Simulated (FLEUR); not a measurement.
# AlNi3: which magnetic order is lowest, part 2 of 3

A self-consistent run ends on one state, which hangs on the start. Several orders of AlNi3 are started in FLEUR and their energies compared.

FLEUR MaX-R8.1; LDA (VWN); all-electron FLAPW, Dirac cores, scalar-relativistic bands.

So far. Step 2 (Run 1 (ferro +++)): After 37 cycles the seed has died away: no moment is left.

## 3. Start 2: antiferro q=(1/2,1/2,1/2) +-+-+-

Another pattern of signs weighs the neighbour shells otherwise.

The cell is doubled to 8 atoms to hold this order. The mesh is halved along the doubled vector, so that both cells sample the same points. The k list default-1 (kpts.xml, not shown) is a Γ-centred 4×8×8 mesh.

The input, inp.xml:

```
<?xml version="1.0" encoding="UTF-8" standalone="no"?>
<fleurInput fleurInputVersion="0.39">
   <comment>
      AlNi3
   </comment>
   <calculationSetup>
      <cutoffs Kmax="4.14" Gmax="12.4" GmaxXC="12.4" numbands="0"/>
      <scfLoop itmax="90" minDistance="0.00002" maxIterBroyd="15" imix="Anderson" alpha="0.05" precondParam="0.0" spinf="2.0" sdNocoIR="T"/>
      <coreElectrons ctail="T" frcor="F" kcrel="0" coretail_lmax="0"/>
      <xcFunctional name="vwn" relativisticCorrections="F"/>
      <magnetism jspins="2"/>
      <soc l_soc="F" theta="0.0" phi="0.0" spav="F"/>
      <expertModes spex="0" secvar="F"/>
      <geometryOptimization l_f="F" forcealpha="1.0" forcemix="BFGS" epsdisp="0.00001" epsforce="0.00001"/>
      <ldaU l_linMix="F" mixParam="0.05" spinf="1.0"/>
   </calculationSetup>
   <cell>
      <bzIntegration valenceElectrons="114.0" mode="hist" fermiSmearingEnergy="0.00293995">
         <kPointListSelection listName="default-1"/>
         <xi:include xmlns:xi="http://www.w3.org/2001/XInclude" href="kpts.xml"> </xi:include>
      </bzIntegration>
      <xi:include xmlns:xi="http://www.w3.org/2001/XInclude" href="sym.xml"> </xi:include>
      <bulkLattice scale="1.0">
         <bravaisMatrix>
            <row-1>   13.3152171108810045     0.0000000000000000     0.0000000000000000</row-1>
            <row-2>    6.6576085554405022     6.6576085554405022     0.0000000000000000</row-2>
            <row-3>    6.6576085554405022     0.0000000000000000     6.6576085554405022</row-3>
         </bravaisMatrix>
      </bulkLattice>
   </cell>
   <atomSpecies>
      <species name="Aluminum (Al)" element="Al" atomicNumber="13">
         <mtSphere radius="1.81" gridPoints="599" logIncrement="0.019"/>
         <atomicCutoffs lmax="8" lnonsphr="6"/>
         <electronConfig flipSpins="F">
            <coreConfig>(1s1/2) (2s1/2) (2p1/2) (2p3/2)</coreConfig>
            <valenceConfig>(3s1/2) (3p1/2) (3p3/2)</valenceConfig>
            <stateOccupation state="(3p1/2)" spinUp="0.166667" spinDown="0.166667"/>
            <stateOccupation state="(3p3/2)" spinUp="0.333333" spinDown="0.333333"/>
         </electronConfig>
         <energyParameters s="3" p="3" d="3" f="4"/>
      </species>
      <species name="Nickel (Ni1.001" element="Ni" atomicNumber="28">
         <mtSphere radius="2.29" gridPoints="757" logIncrement="0.016"/>
         <atomicCutoffs lmax="8" lnonsphr="6"/>
         <electronConfig flipSpins="F">
            <coreConfig>(1s1/2) (2s1/2) (2p1/2) (2p3/2)</coreConfig>
            <valenceConfig>(3s1/2) (3p1/2) (3p3/2) (4s1/2) (3d3/2) (3d5/2)</valenceConfig>
            <stateOccupation state="(3d3/2)" spinUp="1.6" spinDown="1.6"/>
            <stateOccupation state="(3d5/2)" spinUp="2.9005" spinDown="1.8995"/>
         </electronConfig>
         <energyParameters s="4" p="4" d="3" f="4"/>
         <lo type="SCLO" l="0" n="3" eDeriv="0"/>
         <lo type="SCLO" l="1" n="3" eDeriv="0"/>
      </species>
      <species name="Nickel (Ni-1.001" element="Ni" atomicNumber="28">
         <mtSphere radius="2.29" gridPoints="757" logIncrement="0.016"/>
         <atomicCutoffs lmax="8" lnonsphr="6"/>
         <electronConfig flipSpins="F">
            <coreConfig>(1s1/2) (2s1/2) (2p1/2) (2p3/2)</coreConfig>
            <valenceConfig>(3s1/2) (3p1/2) (3p3/2) (4s1/2) (3d3/2) (3d5/2)</valenceConfig>
            <stateOccupation state="(3d3/2)" spinUp="1.6" spinDown="1.6"/>
            <stateOccupation state="(3d5/2)" spinUp="1.8995" spinDown="2.9005"/>
         </electronConfig>
         <energyParameters s="4" p="4" d="3" f="4"/>
         <lo type="SCLO" l="0" n="3" eDeriv="0"/>
         <lo type="SCLO" l="1" n="3" eDeriv="0"/>
      </species>
   </atomSpecies>
   <atomGroups>
      <atomGroup species="Aluminum (Al)">
         <relPos label="                   1">.0000000000 .0000000000 .0000000000</relPos>
         <force calculate="T" relaxXYZ="TTT"/>
      </atomGroup>
      <atomGroup species="Aluminum (Al)">
         <relPos label="                   2">1.000/2.000 .0000000000 .0000000000</relPos>
         <force calculate="T" relaxXYZ="TTT"/>
      </atomGroup>
      <atomGroup species="Nickel (Ni1.001">
         <relPos label="                   3">1.000/2.000 1.000/2.000 1.000/2.000</relPos>
         <force calculate="T" relaxXYZ="TTT"/>
      </atomGroup>
      <atomGroup species="Nickel (Ni-1.001">
         <relPos label="                   4">.0000000000 1.000/2.000 1.000/2.000</relPos>
         <force calculate="T" relaxXYZ="TTT"/>
      </atomGroup>
      <atomGroup species="Nickel (Ni1.001">
         <relPos label="                   5">.0000000000 .0000000000 1.000/2.000</relPos>
         <relPos label="                   7">.0000000000 1.000/2.000 .0000000000</relPos>
         <force calculate="T" relaxXYZ="TTT"/>
      </atomGroup>
      <atomGroup species="Nickel (Ni-1.001">
         <relPos label="                   6">1.000/2.000 .0000000000 1.000/2.000</relPos>
         <relPos label="                   8">1.000/2.000 1.000/2.000 .0000000000</relPos>
         <force calculate="T" relaxXYZ="TTT"/>
      </atomGroup>
   </atomGroups>
   <output dos="F" band="F" slice="F">
      <bandDOS minEnergy="-.5*Htr" maxEnergy="0.5*Htr" sigma="0.015" storeEVData="T"/>
      <plotting iplot="0" polar="F">
         <plot TwoD="T" vec1="  1.0  0.0  0.0" vec2="  0.0  1.0  0.0" vec3="  0.0  0.0  1.0" zero="  0.0  0.0  0.0" file="plot"/>
      </plotting>
      <moessbauerParams electricFieldGradient="F" isomerShift="F" coreHyperfine="F" valenceHyperfine="F"/>
   </output>
</fleurInput>
```

The input, crystal.txt:

```
AlNi3
&input film=F cartesian=F /
7.04610945340  0.00000000000  0.00000000000
3.52305472670  3.52305472670  0.00000000000
3.52305472670  0.00000000000  3.52305472670
1.8897261246
1.0 1.0 1.0

8
13 0.00000000000  0.00000000000  0.00000000000
13 0.50000000000  0.00000000000  0.00000000000
28 0.50000000000  0.50000000000  0.50000000000 : 1.001
28 0.00000000000  0.50000000000  0.50000000000 : -1.001
28 0.00000000000  0.00000000000  0.50000000000 : 1.001
28 0.50000000000  0.00000000000  0.50000000000 : -1.001
28 0.00000000000  0.50000000000  0.00000000000 : 1.001
28 0.50000000000  0.50000000000  0.00000000000 : -1.001

&kpt div1=4 div2=8 div3=8 gamma=T /
```

The run is started by

```bash
$ OMP_NUM_THREADS=1 inpgen -f crystal.txt > inpgen.log  # inp.xml is then edited as shown
$ OMP_NUM_THREADS=1 mpirun -n 4 fleur_MPI > fleur.log
```

Log:

```text
[banner, memory and clock lines left out]
Welcome to FLEUR        (www.flapw.de)
      MaX-Release 8.1          (www.max-centre.eu)

 ========== k-point set info ==========
 Selected k-point list: default-1
 k-point list type: mesh
 0 x 0 x 0
 Number of k points: 80

 ------------Calculation Setup---------------------------
 Number of PE/node        :            4
 Number of OMP-threads    :            1
 k-points in parallel     :            4
 pe's per k-point         :            1
 No of k-point loops      :           20
 Eigenvalue solver        :       lapack
 Number of basis functions:          773
 Approximate size of matrices (H+S) per k-point:         0.009 GB
 Iteration:     1   Distance:      22.41984874 me/bohr^3
 Iteration:     2   Distance:      21.25081855 me/bohr^3
 Iteration:     3   Distance:      17.51789889 me/bohr^3
 Iteration:     4   Distance:       5.58489942 me/bohr^3
 Iteration:     5   Distance:       6.97946418 me/bohr^3
 Iteration:     6   Distance:       3.57881201 me/bohr^3
 Iteration:     7   Distance:       3.97332327 me/bohr^3
 Iteration:     8   Distance:       1.09385867 me/bohr^3
 Iteration:     9   Distance:       1.58032264 me/bohr^3
 Iteration:    10   Distance:       0.44367179 me/bohr^3
 Iteration:    11   Distance:       0.49336387 me/bohr^3
 Iteration:    12   Distance:       0.24308117 me/bohr^3
 Iteration:    13   Distance:       0.09627039 me/bohr^3
 Iteration:    14   Distance:       0.01434447 me/bohr^3
 Iteration:    15   Distance:       0.01123669 me/bohr^3
 Iteration:    16   Distance:       0.01093848 me/bohr^3
 Iteration:    17   Distance:       0.00888257 me/bohr^3
 Iteration:    18   Distance:       0.00486065 me/bohr^3
 Iteration:    19   Distance:       0.00199815 me/bohr^3
 Iteration:    20   Distance:       0.00166777 me/bohr^3
 Iteration:    21   Distance:       0.00057747 me/bohr^3
 Iteration:    22   Distance:       0.00071448 me/bohr^3
 Iteration:    23   Distance:       0.00017099 me/bohr^3
 Iteration:    24   Distance:       0.00005351 me/bohr^3
 Iteration:    25   Distance:       0.00004774 me/bohr^3
 Iteration:    26   Distance:       0.00001166 me/bohr^3

 ********************************************************************
 Run finished successfully
 Stop message:
   all done
 ********************************************************************

--- out.xml (last complete iteration) ---
<iteration numberForCurrentRun="   26" overallNumber="   26">
         [... left out ...]
         <bandgap value="0.0000000155" units="eV"/>
         <sumValenceSingleParticleEnergies value="-94.5426588413" units="Htr"/>
         <FermiEnergy value="0.3477584650" units="Htr"/>
         <valenceDensity>
            <mtCharges spin="1">
               <mtCharge atomType="1" total="0.3452882" s="0.1581543" p="0.1517755" d="0.0322470" f="0.0026771"/>
               <mtCharge atomType="2" total="0.3452882" s="0.1581543" p="0.1517755" d="0.0322470" f="0.0026771"/>
               <mtCharge atomType="3" total="8.6268712" s="1.2278573" p="3.2254530" d="4.1582009" f="0.0119518"/>
               <mtCharge atomType="4" total="8.6268711" s="1.2278573" p="3.2254530" d="4.1582009" f="0.0119518"/>
               <mtCharge atomType="5" total="8.6268712" s="1.2278573" p="3.2254530" d="4.1582009" f="0.0119518"/>
               <mtCharge atomType="6" total="8.6268711" s="1.2278573" p="3.2254530" d="4.1582009" f="0.0119518"/>
            </mtCharges>
            <mtCharges spin="2">
               <mtCharge atomType="1" total="0.3452882" s="0.1581543" p="0.1517755" d="0.0322470" f="0.0026771"/>
               <mtCharge atomType="2" total="0.3452882" s="0.1581543" p="0.1517755" d="0.0322470" f="0.0026771"/>
               <mtCharge atomType="3" total="8.6268711" s="1.2278573" p="3.2254530" d="4.1582009" f="0.0119518"/>
               <mtCharge atomType="4" total="8.6268712" s="1.2278573" p="3.2254530" d="4.1582009" f="0.0119518"/>
               <mtCharge atomType="5" total="8.6268711" s="1.2278573" p="3.2254530" d="4.1582009" f="0.0119518"/>
               <mtCharge atomType="6" total="8.6268712" s="1.2278573" p="3.2254530" d="4.1582009" f="0.0119518"/>
            </mtCharges>
            <spinDependentCharge spin="1" total="57.0000000" interstitial="4.5481967" mtSpheres="52.4518033"/>
            <spinDependentCharge spin="2" total="57.0000000" interstitial="4.5481967" mtSpheres="52.4518033"/>
            <totalCharge value="114.0000000000"/>
         </valenceDensity>
         [... left out ...]
         <magneticMomentsInMTSpheres units="muBohr">
            <globalMagMoment atomType="1" vec="0.00000   0.00000   0.00000"/>
            <localMagMoment atomType="1" vec="0.00000   0.00000   0.00000"/>
            <globalMagMoment atomType="2" vec="0.00000   0.00000   0.00000"/>
            <localMagMoment atomType="2" vec="0.00000   0.00000   0.00000"/>
            <globalMagMoment atomType="3" vec="0.00000   0.00000   0.00000"/>
            <localMagMoment atomType="3" vec="0.00000   0.00000   0.00000"/>
            <globalMagMoment atomType="4" vec="0.00000   0.00000   0.00000"/>
            <localMagMoment atomType="4" vec="0.00000   0.00000   0.00000"/>
            <globalMagMoment atomType="5" vec="0.00000   0.00000   0.00000"/>
            <localMagMoment atomType="5" vec="0.00000   0.00000   0.00000"/>
            <globalMagMoment atomType="6" vec="0.00000   0.00000   0.00000"/>
            <localMagMoment atomType="6" vec="0.00000   0.00000   0.00000"/>
         </magneticMomentsInMTSpheres>
         [... left out ...]
         <totalEnergy value="    -9594.4426976183" units="Htr">
            <sumOfEigenvalues value="    -5473.2642596504">
               <coreElectrons value="-5378.7216008092"/>
               <valenceElectrons value="-94.5426588413"/>
            </sumOfEigenvalues>
            <densityCoulombPotentialIntegral value="-14676.4702678304"/>
            <densityEffectivePotentialIntegral value="-15209.1385753111"/>
            <chargeDenXCDenIntegral value="-402.4388852033"/>
            <FockExchangeEnergyValence value="0.0000000000"/>
            <FockExchangeEnergyCore value="0.0000000000"/>
         [... left out ...]
            <tkbTimesEntropy value="0.0071535597"/>
            <freeEnergy value="-9594.4498511780"/>
            <extrapolationTo0K value="-9594.4462743982"/>
         </totalEnergy>
         <densityConvergence units="me/bohr^3">
            <chargeDensity spin="1" distance="0.0000078874"/>
            <chargeDensity spin="2" distance="0.0000078876"/>
            <overallChargeDensity distance="0.0000106233"/>
            <spinDensity distance="0.0000116617"/>
         </densityConvergence>
      </iteration>
```

It took 8.2 min on 4 MPI ranks of Arm Neoverse V1, shared host; peak memory 0.62 GiB.

The spin moment in the muffin-tin sphere vanishes on all atoms.

Numbers from this step:

```yaml
free_energy: -261078.2807 eV
program_s_band_gap_on_this_mesh_in_a_metal_only_a_level_spacing: 1.55e-8 eV
final_state: non-magnetic
```

It ends in the same state without moments as the first start; the 9.1e-6 meV a seeded atom between them is numerical noise.

## 4. Order 3, typed as antiferro q=(0,0,1/2) +-+-+-

Reversing part of the moments tests the sign of the couplings between them.

This order needs a doubled cell of 8 atoms. The mesh is halved along the doubled vector, so that both cells sample the same points. The k list default-1 (kpts.xml, not shown) is a Γ-centred 8×8×4 mesh.

inp.xml: that of step 3 with these lines changed.

```diff
@@ -24,5 +24,5 @@
          <bravaisMatrix>
-            <row-1>   13.3152171108810045     0.0000000000000000     0.0000000000000000</row-1>
-            <row-2>    6.6576085554405022     6.6576085554405022     0.0000000000000000</row-2>
-            <row-3>    6.6576085554405022     0.0000000000000000     6.6576085554405022</row-3>
+            <row-1>    6.6576085554405022     0.0000000000000000     0.0000000000000000</row-1>
+            <row-2>    0.0000000000000000     6.6576085554405022     0.0000000000000000</row-2>
+            <row-3>    0.0000000000000000     0.0000000000000000    13.3152171108810045</row-3>
          </bravaisMatrix>
@@ -75,3 +75,3 @@
       <atomGroup species="Aluminum (Al)">
-         <relPos label="                   2">1.000/2.000 .0000000000 .0000000000</relPos>
+         <relPos label="                   2">.0000000000 .0000000000 1.000/2.000</relPos>
          <force calculate="T" relaxXYZ="TTT"/>
@@ -79,3 +79,4 @@
       <atomGroup species="Nickel (Ni1.001">
-         <relPos label="                   3">1.000/2.000 1.000/2.000 1.000/2.000</relPos>
+         <relPos label="                   3">.0000000000 1.000/2.000 1.000/4.000</relPos>
+         <relPos label="                   5">1.000/2.000 .0000000000 1.000/4.000</relPos>
          <force calculate="T" relaxXYZ="TTT"/>
@@ -83,3 +84,4 @@
       <atomGroup species="Nickel (Ni-1.001">
-         <relPos label="                   4">.0000000000 1.000/2.000 1.000/2.000</relPos>
+         <relPos label="                   4">.0000000000 1.000/2.000 -1.000/4.000</relPos>
+         <relPos label="                   6">1.000/2.000 .0000000000 -1.000/4.000</relPos>
          <force calculate="T" relaxXYZ="TTT"/>
@@ -87,4 +89,3 @@
       <atomGroup species="Nickel (Ni1.001">
-         <relPos label="                   5">.0000000000 .0000000000 1.000/2.000</relPos>
-         <relPos label="                   7">.0000000000 1.000/2.000 .0000000000</relPos>
+         <relPos label="                   7">1.000/2.000 1.000/2.000 .0000000000</relPos>
          <force calculate="T" relaxXYZ="TTT"/>
@@ -92,4 +93,3 @@
       <atomGroup species="Nickel (Ni-1.001">
-         <relPos label="                   6">1.000/2.000 .0000000000 1.000/2.000</relPos>
-         <relPos label="                   8">1.000/2.000 1.000/2.000 .0000000000</relPos>
+         <relPos label="                   8">1.000/2.000 1.000/2.000 1.000/2.000</relPos>
          <force calculate="T" relaxXYZ="TTT"/>
```

The input, crystal.txt:

```
AlNi3
&input film=F cartesian=F /
3.52305472670  0.00000000000  0.00000000000
0.00000000000  3.52305472670  0.00000000000
0.00000000000  0.00000000000  7.04610945340
1.8897261246
1.0 1.0 1.0

8
13 0.00000000000  0.00000000000  0.00000000000
13 0.00000000000  0.00000000000  0.50000000000
28 0.00000000000  0.50000000000  0.25000000000 : 1.001
28 0.00000000000  0.50000000000  0.75000000000 : -1.001
28 0.50000000000  0.00000000000  0.25000000000 : 1.001
28 0.50000000000  0.00000000000  0.75000000000 : -1.001
28 0.50000000000  0.50000000000  0.00000000000 : 1.001
28 0.50000000000  0.50000000000  0.50000000000 : -1.001

&kpt div1=8 div2=8 div3=4 gamma=T /
```

Log:

```text
[banner, memory and clock lines left out]
Welcome to FLEUR        (www.flapw.de)
      MaX-Release 8.1          (www.max-centre.eu)

 ========== k-point set info ==========
 Selected k-point list: default-1
 k-point list type: mesh
 0 x 0 x 0
 Number of k points: 48

 [... set-up left out ...]
 Iteration:     1   Distance:      22.50419826 me/bohr^3
 Iteration:     2   Distance:      21.24596360 me/bohr^3
 Iteration:     3   Distance:      17.03631012 me/bohr^3
 Iteration:     4   Distance:       7.24810846 me/bohr^3
 Iteration:     5   Distance:       5.79885821 me/bohr^3
[...]
<sumOfEigenvalues value="    -5473.2642578351">
               <coreElectrons value="-5378.7215985746"/>
               <valenceElectrons value="-94.5426592605"/>
            </sumOfEigenvalues>
         [... left out ...]
            <freeEnergy value="-9594.4498511808"/>
            <extrapolationTo0K value="-9594.4462744012"/>
         </totalEnergy>
         <densityConvergence units="me/bohr^3">
            <chargeDensity spin="1" distance="0.0000054830"/>
            <chargeDensity spin="2" distance="0.0000059349"/>
            <overallChargeDensity distance="0.0000100403"/>
            <spinDensity distance="0.0000054557"/>
         </densityConvergence>
      </iteration>
```

Elapsed: 10 min, on 4 MPI ranks; peak memory 0.54 GiB; 40 min of CPU time.

The spin moment in the muffin-tin sphere vanishes on all atoms.

This step gave:

- free energy: -261078.2807 eV
- program's band gap on this mesh (in a metal only a level spacing): 4.40e-9 eV
- final state: non-magnetic

It ends in the same state without moments as the first start; the 2.2e-5 meV a seeded atom between them is numerical noise.

(Part 2 of 3 ends here.)

[Logs and program files are shortened in this print: banners, set-up blocks, solver, clock and traceback lines can be left out without a mark of their own.]

[Logs are printed without paths, hosts, clocks, repeated set-up lines and the standing remarks that a program may print on its own settings, such as how far it seeks lower states.]

[Hosts, paths, dates, database ids (printed as entryN), source tags and the programs' standing remarks are cut or masked in the printed files.]

[Where a cell is said to come from a database of computed structures, the database is the Materials Project.]
